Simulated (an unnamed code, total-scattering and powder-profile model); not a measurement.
# What does this PDF say?

The sample is crystalline Cd2H3Cl. G(r) = 4πr[ρ(r) − ρ₀] is calculated in real space: each pair gives a Gaussian of variance (Ui + Uj)(1 − δ₂/r² + Qbroad²r²) and weight bi bj/⟨b⟩², damped by exp(−(Qdamp r)²/2) and cut at Qmax. Settings: X-ray weights (bi = Z) (H as D), Uiso Cd 0.0026, Cl 0.004, H 0.005 Å², Qmax 24 Å⁻¹, Qdamp 0.02 Å⁻¹, Qbroad 0.02 Å⁻¹, δ₂ 1 Å², r up to 15.0 Å.

```
r (Å)  G (Å⁻²)
 0.90    -0.92
 1.05    -0.89
 1.35    -1.25
 1.50    -1.29
 1.65    -1.62
 1.95    -1.47
 2.10    -1.36
 2.40    -2.07
 2.55    -2.05
 2.70    -2.29
 3.00     3.75
 3.15    -0.68
 3.30    -1.93
 3.60     2.03
 3.75    -3.88
 3.90     0.18
 4.20    -4.59
 4.35    -2.86
 4.65    -0.33
 4.80    -1.38
 4.95     1.70
 5.25     0.67
 5.40    -1.21
 5.55    -5.21
 5.85     0.54
 6.00    13.78
 6.15    -0.41
 6.45    -3.00
 6.60    -4.97
 6.90    13.62
 7.05     2.60
 7.20    -6.10
 7.50    -1.47
 7.65    -1.92
 7.80    -0.78
 8.10    -1.51
 8.25    -5.43
 8.40    -2.33
 8.70     8.30
 8.85    -4.17
 9.00    -2.25
 9.30     3.85
 9.45    -3.41
 9.75    -1.87
 9.90     7.06
10.05    -1.42
10.35     2.24
10.50     9.84
10.65    -0.86
10.95    -3.43
11.10    -3.50
11.25    -5.72
11.55     2.49
11.70    -3.78
12.00    10.06
12.15    16.28
12.30    -6.70
12.60     7.83
12.75    -7.20
12.90    -5.36
13.20    -5.08
13.35    -2.81
13.50     4.72
13.80    -3.23
13.95    -3.87
14.25     2.04
14.40    11.68
14.55    -2.01
14.85     9.38
15.00    -4.01
```

Q: Which pairs make the first peaks, at what distances and how many?

| maximum (Å) | G (Å⁻²) | heaviest pairs near it |
| --- | --- | --- |
| 3.01 | 3.8 | Cd–Cl 3.002 Å, 3 per Cd on average |
| 3.47 | 16.1 | Cd–Cd 3.469 Å, 6 per Cd on average |
| 4.01 | 4.5 | Cd–Cd 4.000 Å, 3 per Cd on average |

Weights bi bj/⟨b⟩² an atom pair: Cd–Cd 6.16, Cd–Cl 2.18, Cd–H 0.13, Cl–Cl 0.77, Cl–H 0.05, H–H 0.00.

Further pairs under 3.3 Å, not among the heaviest above: Cd–H 2.003 Å, 3 per Cd; H–H 2.642 Å, 4 per H; Cd–H 2.647 Å, 3 per Cd; Cl–H 3.008 Å, 6 per Cl.

Below the shortest distance G follows −4πρ₀r with ρ₀ = 0.0726 Å⁻³, a slope of -0.912 Å⁻³. The cut at Qmax adds ripples of period 2π/Qmax = 0.26 Å.

The structure:

Space group P-3m1 (no. 164), a = 3.4687 Å, c = 7.9363 Å.

```
site  atom    x    y       z
  2d    Cd  1/3  2/3  0.2819
  1a    Cl    0    0       0
  2d     H  1/3  2/3  0.7172
  1b     H    0    0     1/2
```

A made-up structure: cell and coordinates come from a PBE relaxation of a made-up starting structure.

Cost of the run (unnamed code, cell relaxation, PBE, Cd2H3Cl, 6 atoms, k-mesh 9×9×5, cutoff 420 eV): 18 s of wall time on 4 threads of Arm Neoverse V1, shared host.

[Logs are printed without paths, hosts, clocks, repeated set-up lines and the standing remarks that a program may print on its own settings, such as how far it seeks lower states.]

[A formula made up here can match a known compound.]
